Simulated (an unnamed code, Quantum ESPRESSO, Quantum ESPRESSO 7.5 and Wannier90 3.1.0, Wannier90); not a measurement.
# Ballistic channels from Wannier functions: straight In chain, spacing 2.95 Å

Wanted: localised orbitals and the quantum conductance of this wire: straight In chain, spacing 2.95 Å.

Calculated with Quantum ESPRESSO 7.5 and Wannier90 3.1.0; plane-wave DFT, PBE, GBRV ultrasoft pseudopotentials (cross-check by the unnamed code with PAW datasets).

### Step 1. Set-up

The cell holds 1 atom: 1 In. Its edges and angles: a = 8.000 Å, b = 8.000 Å, c = 2.950 Å, α = 90.0°, β = 90.0°, γ = 90.0°. Vacuum lies along a and b. The structure's axis is c.

### Step 2. Self-consistent run

File scf.in:

```
&control
  prefix = 'scf'
  outdir = './out'
  pseudo_dir = './pseudo'
  calculation = 'scf'
  tprnfor = .true.
/
&system
  ibrav = 0
  nat = 1
  ntyp = 1
  ecutwfc = 34
  ecutrho = 170
  occupations = 'smearing'
  smearing = 'mv'
  degauss = 0.005
/
&electrons
  conv_thr = 1e-07
  mixing_beta = 0.4
  electron_maxstep = 120
  mixing_mode = 'local-TF'
/
ATOMIC_SPECIES
  In  114.8180  in_pbe_v1.4.uspp.F.UPF
CELL_PARAMETERS angstrom
  8.00000000000000 0.00000000000000 0.00000000000000
  0.00000000000000 8.00000000000000 0.00000000000000
  0.00000000000000 0.00000000000000 2.95000000000000
ATOMIC_POSITIONS crystal
  In  0.000000000000 0.000000000000 0.000000000000
K_POINTS automatic
  1 1 24 0 0 0
```

Command:

```sh
$ OMP_NUM_THREADS=1 mpirun -n 2 pw.x -nk 2 -in scf.in > scf.out
```

What it wrote:

```text
Program PWSCF v.7.5 starts
[citation notice left out]

     Parallel version (MPI & OpenMP), running on       2 processor cores
     Number of MPI processes:                 2
     Threads/MPI process:                     1

     MPI processes distributed on     1 nodes
[...]
Current dimensions of program PWSCF are:
     Max number of different atomic species (ntypx) = 10
     Max number of k-points (npk) =  40000
     Max angular momentum in pseudopotentials (lmaxx) =  4
     Message from routine setup:
     using ibrav=0 with symmetry is DISCOURAGED, use correct ibrav instead

     K-points division:     npool     =       2
     Subspace diagonalization in iterative solution of the eigenvalue problem:
     a serial algorithm will be used

     G-vector sticks info
     --------------------
     sticks:   dense  smooth     PW     G-vecs:    dense   smooth      PW
     Sum        3093    2469    749                47659    34097    5687

     Using Slab Decomposition

     bravais-lattice index     =            0
     lattice parameter (alat)  =      15.1178  a.u.
     unit-cell volume          =    1274.0856 (a.u.)^3
     number of atoms/cell      =            1
     number of atomic types    =            1
     number of electrons       =        13.00
     number of Kohn-Sham states=           11
     kinetic-energy cutoff     =      34.0000  Ry
     charge density cutoff     =     170.0000  Ry
     scf convergence threshold =      1.0E-07
     mixing beta               =       0.4000
     number of iterations used =            8  local-TF  mixing
     Exchange-correlation=  SLA  PW   PBX  PBC
                           (   1   4   3   4   0   0   0)

     celldm(1)=  15.117809  celldm(2)=   0.000000  celldm(3)=   0.000000
     celldm(4)=   0.000000  celldm(5)=   0.000000  celldm(6)=   0.000000

     crystal axes: (cart. coord. in units of alat)
               a(1) = (   1.000000   0.000000   0.000000 )
               a(2) = (   0.000000   1.000000   0.000000 )
               a(3) = (   0.000000   0.000000   0.368750 )

     reciprocal axes: (cart. coord. in units 2 pi/alat)
               b(1) = (  1.000000  0.000000  0.000000 )
               b(2) = (  0.000000  1.000000  0.000000 )
               b(3) = (  0.000000  0.000000  2.711864 )

     PseudoPot. # 1 for In read from file:
     ./pseudo/in_pbe_v1.4.uspp.F.UPF
     Pseudo is Ultrasoft + core correction, Zval = 13.0
     Generated by new atomic code, or converted to UPF format
     Using radial grid of  889 points,  6 beta functions with:
                l(1) =   0
                l(2) =   0
                l(3) =   1
                l(4) =   1
                l(5) =   2
                l(6) =   2
     Q(r) pseudized with  6 coefficients,  rinner =    1.400   1.400   1.400
                                                       1.400   1.400

     atomic species   valence    mass     pseudopotential
     In               13.00   114.81800     In( 1.00)

     16 Sym. Ops., with inversion, found

   Cartesian axes

     site n.     atom                  positions (alat units)
         1        In     tau(   1) = (   0.0000000   0.0000000   0.0000000  )

     number of k points=    13  Marzari-Vanderbilt smearing, width (Ry)=  0.0050
                       cart. coord. in units 2pi/alat
        k(    1) = (   0.0000000   0.0000000   0.0000000), wk =   0.0833333
        k(    2) = (   0.0000000   0.0000000   0.1129944), wk =   0.1666667
        k(    3) = (   0.0000000   0.0000000   0.2259887), wk =   0.1666667
        k(    4) = (   0.0000000   0.0000000   0.3389831), wk =   0.1666667
        k(    5) = (   0.0000000   0.0000000   0.4519774), wk =   0.1666667
        k(    6) = (   0.0000000   0.0000000   0.5649718), wk =   0.1666667
        k(    7) = (   0.0000000   0.0000000   0.6779661), wk =   0.1666667
        k(    8) = (   0.0000000   0.0000000   0.7909605), wk =   0.1666667
        k(    9) = (   0.0000000   0.0000000   0.9039548), wk =   0.1666667
        k(   10) = (   0.0000000   0.0000000   1.0169492), wk =   0.1666667
[...]
k(   13) = (   0.0000000   0.0000000  -1.3559322), wk =   0.0833333

     Dense  grid:    47659 G-vectors     FFT dimensions: (  64,  64,  24)

     Smooth grid:    34097 G-vectors     FFT dimensions: (  60,  60,  24)

     Estimated max dynamical RAM per process >     102.77 MB

     Estimated total dynamical RAM >     193.90 MB

     Check: negative core charge=   -0.000001

     Initial potential from superposition of free atoms

     starting charge      11.5000, renormalised to      13.0000

     negative rho (up, down):  1.740E-03 0.000E+00
     Starting wfcs are    9 randomized atomic wfcs +    2 random wfcs

     total cpu time spent up to now is        0.9 secs

     per-process dynamical memory:    31.8 Mb

     Self-consistent Calculation

     iteration #  1     ecut=    34.00 Ry     beta= 0.40
     Davidson diagonalization with overlap
     ethr =  1.00E-02,  avg # of iterations =  6.9

     negative rho (up, down):  5.203E-02 0.000E+00

     total cpu time spent up to now is        2.9 secs

     total energy              =    -133.67860199 Ry
     estimated scf accuracy    <       5.78127388 Ry

     iteration #  2     ecut=    34.00 Ry     beta= 0.40
[...]
negative rho (up, down):  4.721E-02 0.000E+00

[...]
total energy              =    -133.20173295 Ry
     estimated scf accuracy    <       1.81566183 Ry

     iteration #  3     ecut=    34.00 Ry     beta= 0.40
[...]
negative rho (up, down):  5.344E-02 0.000E+00

[...]
total energy              =    -133.38274527 Ry
     estimated scf accuracy    <       0.16027890 Ry

     iteration #  4     ecut=    34.00 Ry     beta= 0.40
[...]
negative rho (up, down):  4.975E-02 0.000E+00

[...]
total energy              =    -133.38277237 Ry
     estimated scf accuracy    <       0.03652078 Ry

     iteration #  5     ecut=    34.00 Ry     beta= 0.40
[...]
negative rho (up, down):  4.188E-02 0.000E+00

[...]
total energy              =    -133.38700528 Ry
     estimated scf accuracy    <       0.00379450 Ry

     iteration #  6     ecut=    34.00 Ry     beta= 0.40
[...]
negative rho (up, down):  1.626E-02 0.000E+00

[...]
total energy              =    -133.38512250 Ry
     estimated scf accuracy    <       0.00208771 Ry

     iteration #  7     ecut=    34.00 Ry     beta= 0.40
[...]
negative rho (up, down):  1.327E-02 0.000E+00

[...]
total energy              =    -133.38529704 Ry
     estimated scf accuracy    <       0.00053191 Ry

     iteration #  8     ecut=    34.00 Ry     beta= 0.40
[...]
negative rho (up, down):  1.465E-02 0.000E+00

[...]
total energy              =    -133.38544917 Ry
     estimated scf accuracy    <       0.00014823 Ry

     iteration #  9     ecut=    34.00 Ry     beta= 0.40
[...]
negative rho (up, down):  5.040E-03 0.000E+00

[...]
total energy              =    -133.38503191 Ry
     estimated scf accuracy    <       0.00017647 Ry

     iteration # 10     ecut=    34.00 Ry     beta= 0.40
[...]
negative rho (up, down):  1.617E-03 0.000E+00

[...]
total energy              =    -133.38499352 Ry
     estimated scf accuracy    <       0.00002966 Ry

     iteration # 11     ecut=    34.00 Ry     beta= 0.40
[...]
negative rho (up, down):  8.398E-04 0.000E+00

[...]
total energy              =    -133.38499620 Ry
     estimated scf accuracy    <       0.00000190 Ry

     iteration # 12     ecut=    34.00 Ry     beta= 0.40
[...]
negative rho (up, down):  8.962E-04 0.000E+00

[...]
total energy              =    -133.38499659 Ry
     estimated scf accuracy    <       0.00000045 Ry

     iteration # 13     ecut=    34.00 Ry     beta= 0.40
[...]
negative rho (up, down):  9.138E-04 0.000E+00

[...]
End of self-consistent calculation

          k = 0.0000 0.0000 0.0000 (  4231 PWs)   bands (ev):

   -16.8235 -16.4615 -16.4612 -16.2450 -16.2450  -7.8703  -1.6746  -1.6746
     0.7890   2.0641   3.6735

          k = 0.0000 0.0000 0.1130 (  4231 PWs)   bands (ev):

   -16.8107 -16.4608 -16.4606 -16.2506 -16.2506  -7.8409  -1.6402  -1.6402
     0.8185   2.0936   3.5246

          k = 0.0000 0.0000 0.2260 (  4251 PWs)   bands (ev):

   -16.7732 -16.4589 -16.4586 -16.2667 -16.2667  -7.7524  -1.5377  -1.5377
     0.9067   2.1822   3.6112

          k = 0.0000 0.0000 0.3390 (  4259 PWs)   bands (ev):

   -16.7132 -16.4558 -16.4555 -16.2923 -16.2923  -7.6037  -1.3684  -1.3684
     1.0539   2.3298   3.9481

          k = 0.0000 0.0000 0.4520 (  4255 PWs)   bands (ev):

   -16.6347 -16.4518 -16.4515 -16.3254 -16.3254  -7.3930  -1.1344  -1.1344
     1.2599   2.5365   3.9576

          k = 0.0000 0.0000 0.5650 (  4266 PWs)   bands (ev):

   -16.5429 -16.4471 -16.4468 -16.3636 -16.3636  -7.1182  -0.8390  -0.8390
     1.5245   2.8023   4.1545

[...]
the Fermi energy is    -1.5107 ev

!    total energy              =    -133.38499668 Ry
     estimated scf accuracy    <       0.00000003 Ry
     smearing contrib. (-TS)   =       0.00003322 Ry
     internal energy E=F+TS    =    -133.38502990 Ry

     The total energy is F=E-TS. E is the sum of the following terms:
     one-electron contribution =    -149.86374402 Ry
     hartree contribution      =      80.10230548 Ry
     xc contribution           =     -37.62325739 Ry
     ewald contribution        =     -26.00033398 Ry

     convergence has been achieved in  13 iterations

     negative rho (up, down):  9.138E-04 0.000E+00

     Forces acting on atoms (cartesian axes, Ry/au):

     atom    1 type  1   force =     0.00000000    0.00000000    0.00000000

     Total force =     0.000000     Total SCF correction =     0.000000

[...]
=------------------------------------------------------------------------------=
   JOB DONE.
=------------------------------------------------------------------------------=
```

Run time: 22 s. Hardware: 2 MPI ranks of Arm Neoverse N1, shared host; peak memory 0.19 GiB.

Numbers from this step:

```
free energy  : -1814.7953 eV
Fermi energy : -1.511 eV
```

The program's own clock; routines nest. Time by routine:

| routine | wall time (s) | calls |
| --- | --- | --- |
| PWSCF | 21.83 | 1 |
| electrons | 20.66 | 1 |
| c_bands | 9.46 | 13 |
| cegterg | 8.87 | 91 |
| h_psi | 7.54 | 448 |
| fftw | 7.38 | 6609 |
| vloc_psi | 7.05 | 448 |
| mix_rho | 4.9 | 13 |
| sum_band | 3.57 | 13 |
| ffts | 2.59 | 1425 |
| newd | 2.04 | 14 |
| v_of_rho | 0.81 | 14 |
| init_run | 0.76 | 1 |
| fft | 0.42 | 191 |

The run needed 13 iterations to bring the estimated error under 1e-07 Ry.

### Step 3. Full uniform mesh without symmetry

Wannier90 needs the states on a whole uniform mesh, listed point by point, without symmetry.

File nscf.in:

```
&control
  prefix = 'nscf'
  outdir = './out'
  pseudo_dir = './pseudo'
  calculation = 'nscf'
/
&system
  ibrav = 0
  nat = 1
  ntyp = 1
  ecutwfc = 34
  ecutrho = 170
  occupations = 'smearing'
  smearing = 'mv'
  degauss = 0.005
  nosym = .true.
  noinv = .true.
  nbnd = 16
/
&electrons
  conv_thr = 1e-09
  mixing_beta = 0.4
  electron_maxstep = 120
  mixing_mode = 'local-TF'
  diago_full_acc = .true.
/
ATOMIC_SPECIES
  In  114.8180  in_pbe_v1.4.uspp.F.UPF
CELL_PARAMETERS angstrom
  8.00000000000000 0.00000000000000 0.00000000000000
  0.00000000000000 8.00000000000000 0.00000000000000
  0.00000000000000 0.00000000000000 2.95000000000000
ATOMIC_POSITIONS crystal
  In  0.000000000000 0.000000000000 0.000000000000
K_POINTS crystal
12
  0.0000000000 0.0000000000 0.0000000000 0.0833333333
  0.0000000000 0.0000000000 0.0833333333 0.0833333333
  0.0000000000 0.0000000000 0.1666666667 0.0833333333
  0.0000000000 0.0000000000 0.2500000000 0.0833333333
  0.0000000000 0.0000000000 0.3333333333 0.0833333333
  0.0000000000 0.0000000000 0.4166666667 0.0833333333
  0.0000000000 0.0000000000 0.5000000000 0.0833333333
  0.0000000000 0.0000000000 0.5833333333 0.0833333333
  0.0000000000 0.0000000000 0.6666666667 0.0833333333
  0.0000000000 0.0000000000 0.7500000000 0.0833333333
  0.0000000000 0.0000000000 0.8333333333 0.0833333333
  0.0000000000 0.0000000000 0.9166666667 0.0833333333
```

Command:

```sh
$ cp -r out/scf.save out/nscf.save
$ cp out/scf.xml out/nscf.xml
$ OMP_NUM_THREADS=1 mpirun -n 2 pw.x -nk 1 -in nscf.in > nscf.out
```

What it wrote:

```text
[banner, memory and clock lines left out]
Program PWSCF v.7.5 starts
[citation notice left out]

[...]
bravais-lattice index     =            0
     lattice parameter (alat)  =      15.1178  a.u.
     unit-cell volume          =    1274.0856 (a.u.)^3
     number of atoms/cell      =            1
     number of atomic types    =            1
     number of electrons       =        13.00
     number of Kohn-Sham states=           16
     kinetic-energy cutoff     =      34.0000  Ry
     charge density cutoff     =     170.0000  Ry
     Exchange-correlation=  SLA  PW   PBX  PBC
                           (   1   4   3   4   0   0   0)

[...]
PseudoPot. # 1 for In read from file:
     ./pseudo/in_pbe_v1.4.uspp.F.UPF
     Pseudo is Ultrasoft + core correction, Zval = 13.0
     Generated by new atomic code, or converted to UPF format
     Using radial grid of  889 points,  6 beta functions with:
                l(1) =   0
                l(2) =   0
                l(3) =   1
                l(4) =   1
                l(5) =   2
                l(6) =   2
     Q(r) pseudized with  6 coefficients,  rinner =    1.400   1.400   1.400
                                                       1.400   1.400

     atomic species   valence    mass     pseudopotential
     In               13.00   114.81800     In( 1.00)

     No symmetry found

[...]
number of k points=    12  Marzari-Vanderbilt smearing, width (Ry)=  0.0050
[...]
Dense  grid:    47659 G-vectors     FFT dimensions: (  64,  64,  24)

     Smooth grid:    34097 G-vectors     FFT dimensions: (  60,  60,  24)

     Check: negative core charge=   -0.000001

     The potential is recalculated from file :
     ./out/nscf.save/charge-density

     negative rho (up, down):  9.138E-04 0.000E+00
     Starting wfcs are    9 randomized atomic wfcs +    7 random wfcs

     Band Structure Calculation
     Davidson diagonalization with overlap

     ethr =  7.69E-12,  avg # of iterations = 44.5

     End of band structure calculation

          k = 0.0000 0.0000 0.0000 (  4231 PWs)   bands (ev):

   -16.8241 -16.4622 -16.4619 -16.2457 -16.2457  -7.8696  -1.6740  -1.6740
     0.7899   2.0649   3.4961   3.6748   3.6748   4.1564   6.7726   6.7726

          k = 0.0000 0.0000 0.2260 (  4251 PWs)   bands (ev):

   -16.7737 -16.4596 -16.4593 -16.2674 -16.2674  -7.7517  -1.5371  -1.5371
     0.9076   2.1830   3.6115   3.7970   3.7970   4.2726   6.8972   6.8972

[...]
the Fermi energy is    -1.5053 ev
     (compare with:    -1.5107 eV, computed in scf)

[...]
```

Run time: 11 s. Hardware: 2 MPI ranks; peak memory 0.11 GiB; 22 s of CPU time.

This step gave:

```
Fermi energy : -1.505 eV
```

The program's own clock; routines nest. Time by routine:

| routine | wall time (s) | calls |
| --- | --- | --- |
| PWSCF | 10.49 | 1 |
| electrons | 10 | 1 |
| c_bands | 10 | 1 |
| cegterg | 9.63 | 32 |
| h_psi | 7.75 | 578 |
| vloc_psi | 7.33 | 578 |
| fftw | 6.68 | 9722 |
| init_run | 0.34 | 1 |
| h_psi:calbec | 0.21 | 578 |
| cdiaghg | 0.2 | 546 |
| calbec | 0.2 | 578 |
| add_vuspsi | 0.18 | 578 |
| s_psi | 0.17 | 578 |
| newd | 0.14 | 1 |

[end of part 1 of 5]

[Logs are printed without paths, hosts, clocks, repeated set-up lines and the standing remarks that a program may print on its own settings, such as how far it seeks lower states.]

[Hosts, paths, dates, database ids (printed as entryN), source tags and the programs' standing remarks are cut or masked in the printed files.]

[Maps of the electrostatic potential energy from the unnamed code leave out the sawtooth potential of an applied field or a dipole correction, so their vacuum need not be flat; planar profiles and work functions include it.]
